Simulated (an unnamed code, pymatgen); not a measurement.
## Sc₆S, a series: vacancies on the Sc site 1

Space group P-31m (no. 162), a = 5.9107 Å, c = 5.4679 Å.

| site | atom | x | y | z |
| --- | --- | --- | --- | --- |
| 6k | Sc | 0.3481 | 0.3481 | 0.7442 |
| 1a | S | 0 | 0 | 0 |

The structure is made up (other elements in a known structure type) and was relaxed with DFT (PBE) in that symmetry; it need not be stable.

The pattern is calculated, not measured: kinematic powder X-ray diffraction, neutral independent atoms without anomalous dispersion, Lorentz-polarisation factor of an unpolarised beam without monochromator (pymatgen; no thermal factor). In this Laue class inequivalent planes fall at the same angle; a line is named by one strong member, which may differ between radiations.

Radiation: Co Kα1 X-rays, λ = 1.78896 Å; lines of intensity 0.1 or more. Sites are counted in the order of the table. The series: vacancies on the Sc site 1. At x = 0.2 the mixed sites hold 0.8 Sc (multiplicity 6), and the other members scale with x.

The cell is held, so positions stay and only intensities move (strongest line of each pattern = 100).

| 2θ (°) | hkl | x = 0 | 0.05 | 0.1 | 0.2 |
| --- | --- | --- | --- | --- | --- |
| 18.83 | 001 | 1.4 | 1.6 | 1.9 | 2.5 |
| 20.13 | 100 | 2.5 | 2.9 | 3.5 | 4.9 |
| 27.70 | 101 | 6.2 | 6.8 | 7.6 | 9.5 |
| 35.24 | 110 | 13.4 | 12.9 | 12.3 | 11.1 |
| 38.20 | 002 | 19.6 | 19.3 | 18.9 | 18.0 |
| 40.25 | 2 -1 1 | 100.0 | 100.0 | 100.0 | 100.0 |
| 40.91 | 200 | 3.5 | 3.7 | 3.9 | 4.4 |
| 43.55 | 102 | 3.2 | 3.4 | 3.7 | 4.3 |
| 45.40 | 201 | 1.3 | 1.4 | 1.6 | 2.0 |
| 52.94 | 112 | 21.7 | 22.1 | 22.6 | 23.6 |
| 55.08 | 210 | 0.9 | 1.0 | 1.1 | 1.4 |
| 58.74 | 211 | 2.6 | 2.8 | 2.9 | 3.3 |
| 58.78 | 003 | 0.4 | 0.4 | 0.4 | 0.5 |
| 62.79 | 103 | 0.4 | 0.5 | 0.5 | 0.7 |
| 63.23 | 300 | 19.2 | 19.4 | 19.6 | 20.1 |

Among lines that reach an intensity of 2 and stay in both lists, at x = 0.2 100 rises most in proportion (2.5 to 4.9) and 110 falls most (13.4 to 11.1). Each list is scaled to its own strongest line, so a change of that line moves all others; ratios of lines are what counts.

The same ends with neutrons of λ = 2.52 Å (isotropic B of 0.6 Å² (Sc) and 0.85 Å² (S)), 2θ from 10° to 80°, the lines of either list (24 at most); a dash means under 0.1:

```
2θ (°)  hkl  x = 0    0.2
 39.41  101    0.4    0.7
 50.47  110   17.9   17.1
 54.89  002   22.7   22.2
 57.98  111  100.0  100.0
 58.98  200    1.5    1.7
 63.00  102    1.0    1.2
 65.85  201    0.1    0.2
 77.78  112   25.3   26.1
```

Measured cost of this study's runs, whether or not they are used above (Sc6S), all on 4 threads of AMD EPYC 7B13 (Zen 3), shared host:

| program | run | level | atoms | k-mesh | cutoff | runs | wall time |
| --- | --- | --- | --- | --- | --- | --- | --- |
| pymatgen | X-ray powder pattern | – | – | – | – | 4 | 1.6 to 2 s each |
| pymatgen | neutron powder pattern | – | – | – | – | 2 | 1.7 to 1.8 s each |
| unnamed code | cell relaxation | PBE | 7 | 5×5×5 | 420 eV | 1 | 14 s |

[Logs are printed without paths, hosts, clocks, repeated set-up lines and the standing remarks that a program may print on its own settings, such as how far it seeks lower states.]

[A formula made up here can match a known compound.]
